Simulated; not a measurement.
# Simulated STM of Al(511)

Wanted: filled- and empty-state images of Al(511).

Calculated with an electronic-structure code; plane-wave DFT, PBE, built-in PAW, in the first sound run; inputs show where later runs differ.

This is a report of a sequence of runs, with most program output left out.

## Step 1: The structure

The cell holds 11 atoms: 11 Al. Its edges and angles: a = 2.864 Å, b = 7.577 Å, c = 24.794 Å, α = 90.0°, β = 90.0°, γ = 100.9°. Vacuum lies along c.

## Step 2: Relaxation

The structure is relaxed first, because levels and dipoles at a surface follow the positions of the outer atoms.

File input.yaml:

```yaml
crystal:
  lattice:
    - [2.86378246, 0.0, 0.0]
    - [-1.43189123, 7.44032509, 0.0]
    - [0.0, 0.0, 24.7942286341]
  atoms:
    - { symbol: Al, position: [0.55555556, 0.11111111, 0.3428217157] }
    - { symbol: Al, position: [0.74074074, 0.48148148, 0.3742573726] }
    - { symbol: Al, position: [0.92592593, 0.85185185, 0.4056930294] }
    - { symbol: Al, position: [0.11111111, 0.22222222, 0.4371286863] }
    - { symbol: Al, position: [0.2962963, 0.59259259, 0.4685643431] }
    - { symbol: Al, position: [0.48148148, 0.96296296, 0.5] }
    - { symbol: Al, position: [0.66666667, 0.33333333, 0.5314356569] }
    - { symbol: Al, position: [0.85185185, 0.7037037, 0.5628713137] }
    - { symbol: Al, position: [0.03703704, 0.07407407, 0.5943069706] }
    - { symbol: Al, position: [0.22222222, 0.44444444, 0.6257426274] }
    - { symbol: Al, position: [0.40740741, 0.81481481, 0.6571782843] }
kpoints:
  mp_grid: { grid: [10, 4, 1] }
hamiltonian:
  xc: pbe
scf:
  occupations: { method: fermi_dirac, width: 0.1 }
  convergence: { dr2_threshold: 1.0e-08 }
efield:
  axis: 3
  dipole_correction: true
  ramp_position: 0.97
  ramp_width: 0.06
relax:
  f_tol: 0.015
  max_steps: 90
  constraints: [{ sites: [0, 1, 2] }]
output:
  write_potential: true
  write_density: true
  volumetric_format: npy
```

Command:

```sh
> dft run input.yaml --threads 2 --pin off --max-ram 3072MiB --backend cpu --events-out ev --progress --plain --runs-dir out
```

Elapsed: 25 s, on 2 threads of AMD EPYC 9R45, shared host; peak memory 0.81 GiB; 50 s of CPU time.

The steps of the relaxation:

| step | energy less that of the first step (eV) | largest force component (eV/Å) |
| --- | --- | --- |
| 1 | 0.0000 | 0.3019 |
| 2 | -0.0443 | 0.0534 |
| 3 | -0.0527 | 0.0229 |
| 4 | -0.0534 | 0.0227 |
| 5 | -0.0537 | 0.0107 |

The atoms that moved most (Å):

| atom | dx | dy | dz | length |
| --- | --- | --- | --- | --- |
| Al11 | -0.025 | -0.306 | -0.067 | 0.314 |
| Al9 | -0.025 | -0.198 | 0.151 | 0.250 |
| Al10 | -0.020 | -0.245 | 0.028 | 0.247 |
| Al8 | -0.019 | -0.218 | -0.042 | 0.223 |
| Al7 | -0.012 | -0.181 | 0.039 | 0.185 |
| Al6 | -0.011 | -0.111 | 0.062 | 0.127 |
| Al5 | -0.010 | -0.067 | -0.018 | 0.070 |
| Al4 | -0.004 | -0.033 | 0.041 | 0.053 |

The relaxed structure:

```cif
data_structure
_symmetry_space_group_name_H-M 'P 1'
_symmetry_Int_Tables_number 1
_cell_length_a 2.8638
_cell_length_b 7.5769
_cell_length_c 24.7942
_cell_angle_alpha 90.000
_cell_angle_beta 90.000
_cell_angle_gamma 100.893
_cell_volume 528.30
loop_
_atom_site_label
_atom_site_type_symbol
_atom_site_fract_x
_atom_site_fract_y
_atom_site_fract_z
_atom_site_occupancy
Al1 Al 0.55556 0.11111 0.34282 1
Al2 Al 0.74074 0.48148 0.37426 1
Al3 Al 0.92593 0.85185 0.40569 1
Al4 Al 0.10747 0.21779 0.43878 1
Al5 Al 0.28842 0.58358 0.46783 1
Al6 Al 0.47004 0.94808 0.50249 1
Al7 Al 0.65040 0.30906 0.53299 1
Al8 Al 0.83066 0.67439 0.56117 1
Al9 Al 0.01485 0.04744 0.60039 1
Al10 Al 0.19877 0.41151 0.62687 1
Al11 Al 0.37801 0.77374 0.65449 1
```

This step gave:

```yaml
energy_at_zero_smearing: -5909.9000 eV
work_function_upper_face: 4.164 eV
dipole_along_the_normal: -0.001011 e·Å
```

The relaxation took 5 steps and lowered the energy by 0.054 eV; the largest force on the free atoms ends at 0.011 eV/Å.

The work function of the upper face is 4.16 eV.

## Step 3: Band densities for the images

This step: plane-wave DFT, PBE, built-in PAW; Tersoff-Hamann images.

In the Tersoff-Hamann model the current follows the density of the states between the Fermi level and the bias, at the tip's place. That density is a faint tail, so the mesh is dense, empty bands are added and converged tightly, and narrow windows give the spectrum.

File input.yaml:

```yaml
crystal:
  lattice:
    - [2.86378246, 0.0, 0.0]
    - [-1.43189123, 7.44032509, 0.0]
    - [0.0, 0.0, 24.7942286341]
  atoms:
    - { symbol: Al, position: [0.555555555, 0.11111111, 0.3428217157] }
    - { symbol: Al, position: [0.74074074, 0.48148148, 0.3742573726] }
    - { symbol: Al, position: [0.925925925, 0.85185185, 0.4056930294] }
    - { symbol: Al, position: [0.1074698041, 0.2177934432, 0.4387797812] }
    - { symbol: Al, position: [0.2884195651, 0.5835807123, 0.4678334005] }
    - { symbol: Al, position: [0.4700372454, 0.948078149, 0.5024889384] }
    - { symbol: Al, position: [0.6503983687, 0.3090579842, 0.5329907746] }
    - { symbol: Al, position: [0.8306601279, 0.6743934134, 0.5611674374] }
    - { symbol: Al, position: [0.0148467583, 0.0474383383, 0.6003921519] }
    - { symbol: Al, position: [0.1987741197, 0.4115101914, 0.6268715491] }
    - { symbol: Al, position: [0.3780063616, 0.7737361336, 0.6544876959] }
kpoints:
  mp_grid: { grid: [22, 8, 1] }
hamiltonian:
  xc: pbe
scf:
  occupations: { method: fermi_dirac, width: 0.05 }
  convergence: { dr2_threshold: 1.0e-09 }
  n_extra_bands: 23
efield:
  axis: 3
  dipole_correction: true
  ramp_position: 0.97
  ramp_width: 0.06
output:
  band_densities:
    - { e_range: [-0.3, 0] }
    - { e_range: [-1.0, 0] }
    - { e_range: [-2.0, 0] }
    - { e_range: [0, 0.3] }
    - { e_range: [0, 1.0] }
    - { e_range: [0, 2.0] }
    - { e_range: [-2.0, -1.8] }
    - { e_range: [-1.8, -1.6] }
    - { e_range: [-1.6, -1.4] }
    - { e_range: [-1.4, -1.2] }
    - { e_range: [-1.2, -1.0] }
    - { e_range: [-1.0, -0.8] }
    - { e_range: [-0.8, -0.6] }
    - { e_range: [-0.6, -0.4] }
    - { e_range: [-0.4, -0.2] }
    - { e_range: [-0.2, 0.0] }
    - { e_range: [0.0, 0.2] }
    - { e_range: [0.2, 0.4] }
    - { e_range: [0.4, 0.6] }
    - { e_range: [0.6, 0.8] }
    - { e_range: [0.8, 1.0] }
    - { e_range: [1.0, 1.2] }
    - { e_range: [1.2, 1.4] }
    - { e_range: [1.4, 1.6] }
    - { e_range: [1.6, 1.8] }
    - { e_range: [1.8, 2.0] }
  band_residual_tolerance: 0.0001
  dos: { projected: true, e_range: [-5, 4] }
  write_potential: true
  write_density: true
  volumetric_format: npy
```

The job ended after 48 s (2 threads; peak memory 2.2 GiB).

Numbers from this step:

* energy at zero smearing: -5909.8576 eV
* work function, upper face: 4.158 eV
* dipole along the normal: -7.53e-4 e·Å
* decay constant at -0.3 V: 1.192 Å⁻¹
* decay constant at -1 V: 1.207 Å⁻¹
* decay constant at -2 V: 1.231 Å⁻¹
* decay constant at +0.3 V: 1.081 Å⁻¹
* decay constant at +1 V: 1.081 Å⁻¹
* decay constant at +2 V: 0.9236 Å⁻¹

Tip height over the top atom over a1 and a2. Constant current at the density 1.332e-04 e/Å^3, sample bias +0.3 V.

Values in Å, 12 rows by 16 columns, each cell a mean:
```
3.26 3.26 3.27 3.27 3.28 3.29 3.29 3.29 3.29 3.29 3.28 3.28 3.27 3.26 3.26 3.26
3.37 3.37 3.38 3.39 3.40 3.40 3.41 3.41 3.40 3.40 3.39 3.38 3.37 3.37 3.36 3.36
3.35 3.36 3.37 3.38 3.39 3.39 3.39 3.39 3.38 3.38 3.37 3.36 3.35 3.34 3.34 3.34
3.19 3.20 3.22 3.23 3.24 3.24 3.24 3.24 3.23 3.21 3.20 3.18 3.17 3.17 3.17 3.18
2.87 2.90 2.92 2.94 2.95 2.95 2.94 2.93 2.90 2.88 2.85 2.83 2.81 2.81 2.82 2.84
2.57 2.60 2.63 2.64 2.65 2.64 2.63 2.60 2.57 2.54 2.50 2.48 2.47 2.48 2.50 2.53
2.47 2.49 2.51 2.52 2.51 2.50 2.49 2.47 2.44 2.41 2.39 2.38 2.39 2.40 2.42 2.44
2.45 2.46 2.47 2.47 2.46 2.45 2.44 2.42 2.40 2.39 2.38 2.37 2.38 2.40 2.41 2.43
2.40 2.40 2.41 2.40 2.40 2.38 2.37 2.36 2.34 2.34 2.33 2.34 2.35 2.36 2.37 2.38
2.42 2.43 2.43 2.42 2.42 2.41 2.40 2.39 2.39 2.38 2.38 2.39 2.40 2.40 2.41 2.42
2.67 2.67 2.67 2.67 2.67 2.67 2.67 2.67 2.67 2.67 2.67 2.67 2.67 2.67 2.67 2.67
3.00 3.00 3.01 3.01 3.02 3.02 3.03 3.03 3.03 3.03 3.03 3.02 3.02 3.01 3.01 3.00
```
Columns: a1 from 0 to 0.95; rows upwards: a2 from 0 to 0.963.

Tip height over the top atom over a1 and a2. Constant current at the density 3.152e-04 e/Å^3, sample bias +1 V.

Ten even steps from '_' (2.31 Å) to '@' (3.42 Å):
```
######%%%%%%%%%%%%%%%%%%%%%%%%%%%%######
%%%%%%%%%%%%@@@@@@@@@@@@@@%%%%%%%%%%%%%%
@@@@@@@@@@@@@@@@@@@@@@@@@@@@@@@@@@@@@@@@
@@@@@@@@@@@@@@@@@@@@@@@@@@@@@@@@@@@@@@@@
@@@@@@@@@@@@@@@@@@@@@@@@@@@@@@@@@@@@@@@@
@@@@@@@@@@@@@@@@@@@@@@@@@@@@@@@@@@@@@@@@
%%%%@@@@@@@@@@@@@@@@@@@@@@@@%%%%%%%%%%%%
%%%%%%%%%%%%%%%%%%%%%%%%%%%%%%%%####%%%%
##############################********##
**************************++++++++++++++
====++++++++++++++++++==================
------============--------::::::::::::--
::::::----------::::::::::..........::::
::::::::::::::::::::....................
..::::::::::::::..........______........
......::::::............________........
......................____________......
..................__________________....
..............__________________________
________________________________________
________________________________________
________________________________________
........................................
::::::::::::::::::::::::::::::::::::::::
========================================
++++++++++++++**************++++++++++++
******##############################****
```
Columns: a1 from 0 to 0.95; rows upwards: a2 from 0 to 0.963.

Tip height over the top atom over a1 and a2. Constant current at the density 2.398e-05 e/Å^3, sample bias +2 V.

Values in Å, 12 rows by 16 columns, each cell a mean:
```
5.00 5.00 5.00 5.00 5.01 5.01 5.01 5.01 5.01 5.01 5.01 5.00 5.00 5.00 5.00 5.00
5.13 5.13 5.13 5.14 5.14 5.14 5.14 5.14 5.14 5.14 5.14 5.13 5.13 5.13 5.13 5.13
5.21 5.21 5.21 5.21 5.21 5.21 5.21 5.21 5.21 5.21 5.21 5.21 5.21 5.20 5.20 5.20
5.22 5.22 5.22 5.22 5.22 5.22 5.22 5.22 5.22 5.22 5.22 5.22 5.22 5.22 5.22 5.22
5.17 5.17 5.17 5.17 5.17 5.17 5.17 5.17 5.17 5.17 5.17 5.17 5.16 5.16 5.17 5.17
5.07 5.07 5.07 5.08 5.08 5.08 5.07 5.07 5.07 5.07 5.07 5.07 5.07 5.07 5.07 5.07
4.95 4.95 4.95 4.95 4.95 4.95 4.95 4.95 4.95 4.95 4.95 4.95 4.95 4.95 4.95 4.95
4.83 4.83 4.83 4.83 4.83 4.83 4.83 4.82 4.82 4.82 4.82 4.82 4.82 4.82 4.82 4.83
4.71 4.71 4.71 4.71 4.71 4.71 4.71 4.71 4.71 4.71 4.71 4.71 4.71 4.71 4.71 4.71
4.66 4.66 4.66 4.66 4.66 4.66 4.66 4.66 4.66 4.66 4.66 4.66 4.66 4.66 4.66 4.66
4.69 4.69 4.69 4.69 4.70 4.70 4.70 4.70 4.70 4.70 4.70 4.70 4.70 4.70 4.69 4.69
4.82 4.82 4.83 4.83 4.83 4.83 4.84 4.84 4.84 4.84 4.84 4.83 4.83 4.83 4.83 4.83
```
Columns: a1 from 0 to 0.95; rows upwards: a2 from 0 to 0.963.

Tip height over the top atom over a1 and a2. Constant current at the density 4.190e-05 e/Å^3, sample bias -0.3 V.

Values in Å, 12 rows by 16 columns, each cell a mean:
```
3.04 3.05 3.06 3.08 3.09 3.11 3.12 3.12 3.12 3.11 3.10 3.09 3.07 3.06 3.04 3.04
3.25 3.26 3.28 3.29 3.31 3.32 3.32 3.32 3.32 3.31 3.30 3.28 3.27 3.25 3.25 3.25
3.32 3.34 3.35 3.36 3.38 3.38 3.39 3.38 3.38 3.36 3.35 3.34 3.32 3.31 3.31 3.31
3.27 3.28 3.30 3.31 3.32 3.33 3.33 3.32 3.31 3.30 3.28 3.26 3.25 3.24 3.24 3.25
3.09 3.11 3.13 3.14 3.15 3.15 3.15 3.14 3.12 3.10 3.08 3.06 3.05 3.05 3.06 3.07
2.88 2.90 2.92 2.93 2.93 2.93 2.92 2.90 2.88 2.86 2.84 2.82 2.82 2.82 2.83 2.85
2.73 2.75 2.76 2.77 2.77 2.76 2.75 2.73 2.71 2.69 2.68 2.67 2.67 2.68 2.69 2.71
2.63 2.64 2.65 2.65 2.64 2.64 2.62 2.61 2.59 2.58 2.57 2.57 2.58 2.59 2.60 2.62
2.48 2.49 2.49 2.49 2.48 2.47 2.45 2.44 2.42 2.42 2.41 2.42 2.43 2.44 2.45 2.47
2.30 2.30 2.30 2.29 2.28 2.27 2.26 2.25 2.25 2.24 2.24 2.25 2.26 2.27 2.28 2.29
2.28 2.28 2.29 2.29 2.30 2.31 2.32 2.32 2.33 2.33 2.33 2.32 2.31 2.30 2.30 2.29
2.64 2.64 2.66 2.67 2.70 2.71 2.73 2.74 2.74 2.74 2.73 2.72 2.69 2.68 2.66 2.65
```
Columns: a1 from 0 to 0.95; rows upwards: a2 from 0 to 0.963.

Density over a1 and a2. Constant height 5 Å over the top atom, sample bias +0.3 V.

Values in units of 1e-6 e/Å³, 12 rows by 16 columns, each cell a mean:
```
3.2 3.2 3.2 3.2 3.2 3.2 3.2 3.2 3.2 3.2 3.2 3.2 3.2 3.2 3.2 3.2
3.5 3.5 3.5 3.5 3.6 3.6 3.6 3.6 3.6 3.6 3.6 3.5 3.5 3.5 3.5 3.5
3.2 3.2 3.3 3.3 3.3 3.3 3.3 3.3 3.3 3.3 3.3 3.2 3.2 3.2 3.2 3.2
2.4 2.4 2.4 2.5 2.5 2.5 2.5 2.5 2.5 2.4 2.4 2.4 2.4 2.4 2.4 2.4
1.4 1.4 1.5 1.5 1.5 1.5 1.5 1.5 1.4 1.4 1.4 1.4 1.4 1.4 1.4 1.4
0.8 0.8 0.8 0.8 0.8 0.8 0.8 0.8 0.8 0.8 0.7 0.7 0.7 0.7 0.7 0.8
0.5 0.5 0.5 0.5 0.5 0.5 0.5 0.5 0.5 0.4 0.4 0.4 0.4 0.4 0.4 0.5
0.4 0.4 0.4 0.4 0.4 0.4 0.4 0.4 0.4 0.4 0.4 0.4 0.4 0.4 0.4 0.4
0.6 0.6 0.6 0.6 0.6 0.6 0.6 0.6 0.6 0.6 0.6 0.6 0.6 0.6 0.6 0.6
1.0 1.0 1.0 1.0 1.0 1.0 1.0 1.0 1.0 1.0 1.0 1.0 1.0 1.0 1.0 1.0
1.6 1.6 1.6 1.6 1.6 1.6 1.6 1.6 1.6 1.6 1.6 1.6 1.6 1.6 1.6 1.6
2.4 2.4 2.4 2.4 2.4 2.4 2.4 2.4 2.4 2.4 2.4 2.4 2.4 2.4 2.4 2.4
```
Columns: a1 from 0 to 0.95; rows upwards: a2 from 0 to 0.963.

Table of local density of states 4 A over the top atom by energy, zero at the Fermi level; values in e/(Å³ eV):

| energy (eV) | mean over the cell | over Al (atom 11) |
| --- | --- | --- |
| -1.90 | 6.8e-6 | 1.2e-5 |
| -1.70 | 8.4e-6 | 1.7e-5 |
| -1.50 | 1.1e-5 | 2.1e-5 |
| -1.30 | 1.5e-5 | 3.1e-5 |
| -1.10 | 2.2e-5 | 4.7e-5 |
| -0.90 | 1.2e-5 | 2.5e-5 |
| -0.70 | 1.4e-5 | 2.8e-5 |
| -0.50 | 1.3e-5 | 2.7e-5 |
| -0.30 | 1.7e-5 | 3.5e-5 |
| -0.10 | 1.1e-5 | 2.5e-5 |
| 0.10 | 4.6e-5 | 1.0e-4 |
| 0.30 | 4.7e-5 | 1.1e-4 |
| 0.50 | 2.9e-5 | 6.3e-5 |
| 0.70 | 3.9e-5 | 8.6e-5 |
| 0.90 | 2.5e-5 | 5.3e-5 |
| 1.10 | 3.4e-5 | 7.5e-5 |
| 1.30 | 6.6e-5 | 9.0e-5 |
| 1.50 | 1.4e-4 | 1.9e-4 |
| 1.70 | 1.3e-4 | 2.0e-4 |
| 1.90 | 1.9e-4 | 3.1e-4 |

States from 0 to 2 eV. The planar mean of the window's density by height over the top atom:

| height over the top atom (Å) | planar mean of the window's density (e/Å³) |
| --- | --- |
| 1.50 | 0.0141 |
| 1.75 | 0.00929 |
| 2.00 | 0.00597 |
| 2.25 | 0.00380 |
| 2.50 | 0.00241 |
| 2.75 | 0.00152 |
| 3.00 | 9.6e-4 |
| 3.25 | 6.1e-4 |
| 3.50 | 3.8e-4 |
| 3.75 | 2.4e-4 |
| 4.00 | 1.5e-4 |
| 4.25 | 9.5e-5 |
| 4.50 | 6.0e-5 |
| 4.75 | 3.8e-5 |
| 5.00 | 2.4e-5 |
| 5.25 | 1.5e-5 |
| 5.50 | 9.7e-6 |
| 5.75 | 6.2e-6 |
| 6.00 | 3.9e-6 |
| 6.25 | 2.5e-6 |
| 6.50 | 1.6e-6 |
| 6.75 | 1.0e-6 |
| 7.00 | 6.8e-7 |

Projected DOS per atom over height of the atomic layer and energy from the Fermi level. Layers: Al Al Al Al Al Al Al Al Al Al Al from below.

Values in states/eV, 22 rows by 11 columns, each cell a mean:
```
0.529 0.515 0.477 0.509 0.434 0.467 0.434 0.503 0.504 0.490 0.510
0.668 0.559 0.557 0.503 0.485 0.502 0.488 0.507 0.571 0.564 0.611
0.635 0.530 0.442 0.499 0.429 0.450 0.425 0.498 0.443 0.537 0.588
0.578 0.480 0.423 0.429 0.387 0.435 0.399 0.417 0.443 0.463 0.553
0.595 0.527 0.497 0.461 0.427 0.518 0.414 0.450 0.530 0.514 0.541
0.564 0.533 0.395 0.406 0.403 0.416 0.403 0.393 0.419 0.509 0.537
0.537 0.529 0.414 0.376 0.401 0.371 0.392 0.367 0.405 0.514 0.533
0.559 0.520 0.470 0.420 0.472 0.438 0.484 0.422 0.458 0.516 0.552
0.590 0.479 0.360 0.376 0.378 0.379 0.386 0.367 0.371 0.472 0.572
0.586 0.538 0.435 0.397 0.368 0.413 0.368 0.398 0.435 0.537 0.579
0.498 0.499 0.427 0.358 0.318 0.365 0.317 0.360 0.431 0.495 0.485
0.511 0.502 0.420 0.339 0.373 0.431 0.388 0.330 0.412 0.491 0.512
0.574 0.517 0.430 0.367 0.345 0.337 0.351 0.370 0.425 0.501 0.565
0.468 0.483 0.370 0.357 0.338 0.323 0.346 0.350 0.364 0.467 0.465
0.524 0.525 0.445 0.375 0.377 0.391 0.379 0.369 0.449 0.530 0.500
0.490 0.446 0.374 0.382 0.378 0.388 0.381 0.377 0.381 0.434 0.471
0.372 0.362 0.395 0.314 0.333 0.337 0.335 0.309 0.392 0.369 0.370
0.405 0.383 0.385 0.342 0.345 0.365 0.345 0.349 0.381 0.388 0.400
0.373 0.422 0.384 0.348 0.354 0.372 0.361 0.344 0.387 0.417 0.366
0.316 0.329 0.324 0.281 0.295 0.298 0.300 0.280 0.325 0.326 0.317
0.314 0.296 0.352 0.303 0.305 0.351 0.308 0.297 0.362 0.300 0.309
0.323 0.293 0.336 0.277 0.284 0.327 0.286 0.277 0.342 0.288 0.316
```
Columns: height of the atomic layer (Å) from 8.5 to 16.2 (not evenly spaced); rows upwards: energy from the Fermi level (eV) from -4.97 to 3.92.

Band density in the ca plane at fractional y = 0.047, with atoms of Al within 0.2 Å of it.

Ten steps, logarithmic in the rise over the least value, from '0' (0.00 × 1e-2 Å⁻³) to '9' (1.06 × 1e-2 Å⁻³), each cell a mean:
```
01245688988899999999999998778986532110000000
01245789999998888999999999999986532210000000
01346799888988888999999999999986543210000000
01346899878988878999999989999876543210000000
01346799888988888999999989999986543210000000
01246789999998888999999999999986532210000000
01245788998899999999889998789986532110000000
01235678888899999998888998668986532110000000
```
Columns run along c (16.0 Å, from fractional 0.21 to 0.86 of the cell), rows up along a (2.9 Å). Atoms in or near the plane, at fractional coordinates: Al at (0.60, 0.01).

Band density in the ca plane at fractional y = 0.047, with atoms of Al within 0.2 Å of it.

Values in units of 1e-2 Å⁻³, 5 rows by 16 columns, each cell a mean:
```
0.0 0.4 2.0 2.5 2.1 2.3 2.4 2.2 2.7 1.7 2.6 1.0 0.1 0.0 0.0 0.0
0.0 0.5 2.6 2.2 2.3 1.6 2.4 2.9 2.7 2.6 2.9 0.9 0.1 0.0 0.0 0.0
0.1 0.6 2.6 1.8 2.4 1.5 2.4 2.9 2.6 2.5 2.7 0.9 0.2 0.0 0.0 0.0
0.0 0.5 2.3 2.6 2.3 2.0 2.4 2.5 2.6 2.4 3.0 0.9 0.1 0.0 0.0 0.0
0.0 0.4 1.7 2.1 2.1 2.6 2.4 1.8 2.6 1.3 2.2 1.0 0.1 0.0 0.0 0.0
```
Columns run along c (16.0 Å, from fractional 0.21 to 0.86 of the cell), rows up along a (2.9 Å). Atoms in or near the plane, at fractional coordinates: Al at (0.60, 0.01).

Band density in the ca plane at fractional y = 0.047, with atoms of Al within 0.2 Å of it.

Ten steps, logarithmic in the rise over the least value, from '0' (0.000 Å⁻³) to '9' (0.065 Å⁻³), each cell a mean:
```
01346789999999999999889998779987543210000000
01346799999999989999999999999987543210000000
01346899989998888999999999999987543210000000
01356899988998878899999999999987543210000000
01346899989998888999999999999987543210000000
01346799999999888999999999999987543210000000
01346789999999999999889998789987543210000000
01245789998899999998888998668987543210000000
```
Columns run along c (16.0 Å, from fractional 0.21 to 0.86 of the cell), rows up along a (2.9 Å). Atoms in or near the plane, at fractional coordinates: Al at (0.60, 0.01).

By hand: a state at energy E under a flat barrier decays with κ = 0.512 √(barrier in eV) Å⁻¹. For the window at +0.3 V the mean barrier is 4.16 − (+0.15) = 4.01 eV, so κ = 1.03 Å⁻¹ for states at the zone centre; the fit gives 1.08 Å⁻¹. It is larger, as for states with momentum along the surface, which decay faster.

Over the biases and setpoints the corrugation runs from 0.58 to 1.2 Å.

(Part 1 of 2 ends here.)

[Logs are printed without paths, hosts, clocks, repeated set-up lines and the standing remarks that a program may print on its own settings, such as how far it seeks lower states.]

[Hosts, paths, dates, database ids (printed as entryN), source tags and the programs' standing remarks are cut or masked in the printed files.]
